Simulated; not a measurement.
Rows from a G0W0 calculation on ZrSe2/ZrSe2 (1T bilayer) (G0W0 on PBE, plane waves, PAW; PAW set soft_1; 6×6×1 mesh, 312 empty bands, screening to 41 eV, PAW set soft_1 files), in eV. Spin-orbit coupling is left out.

| row | k | band | start | Σx | Σc at the solution | Vxc |
| --- | --- | --- | --- | --- | --- | --- |
| A | Γ | v1 | -5.525 | -17.482 | 1.741 | -15.751 |
| B | (0.000, -0.500, 0.000) | c1 | -5.237 | -10.075 | -3.833 | -14.512 |
| C | (0.000, -0.500, 0.000) | c2 | -5.069 | -10.460 | -3.815 | -14.906 |
| D | (0.000, -0.500, 0.000) | v2 | -6.672 | -17.373 | 2.280 | -14.956 |
| E | Γ | c1 | -4.461 | -10.561 | -4.626 | -15.947 |
| F | (0.000, -0.500, 0.000) | v1 | -6.586 | -17.445 | 2.246 | -15.073 |

Work out each quasiparticle level and how far it moved.

The quasiparticle equation reads E = start + Σx + Σc(E) − Vxc.

| row | E (eV) | shift (eV) |
| --- | --- | --- |
| A | -5.516 | +0.009 |
| B | -4.633 | +0.603 |
| C | -4.439 | +0.631 |
| D | -6.810 | −0.137 |
| E | -3.700 | +0.760 |
| F | -6.712 | −0.126 |

Limits: not at the basis limit; coarse mesh for a sheet; no spin-orbit coupling.

The run (G0W0, PBE, ZrSe2, 6 atoms, k-mesh 6×6×1, cutoff 420 eV, 312 empty bands, screening cutoff 41 eV, contour deformation) took 2.8 min on 4 threads of Arm Neoverse V1, shared host.

[Runs of the session that timed out or met a known fault of the program may be left out.]

[Cells called generated may have been cut or substituted from an entry of the Crystallography Open Database or the Materials Project.]

[Hosts, paths, dates, database ids (printed as entryN), source tags and the programs' standing remarks are cut or masked in the printed files.]
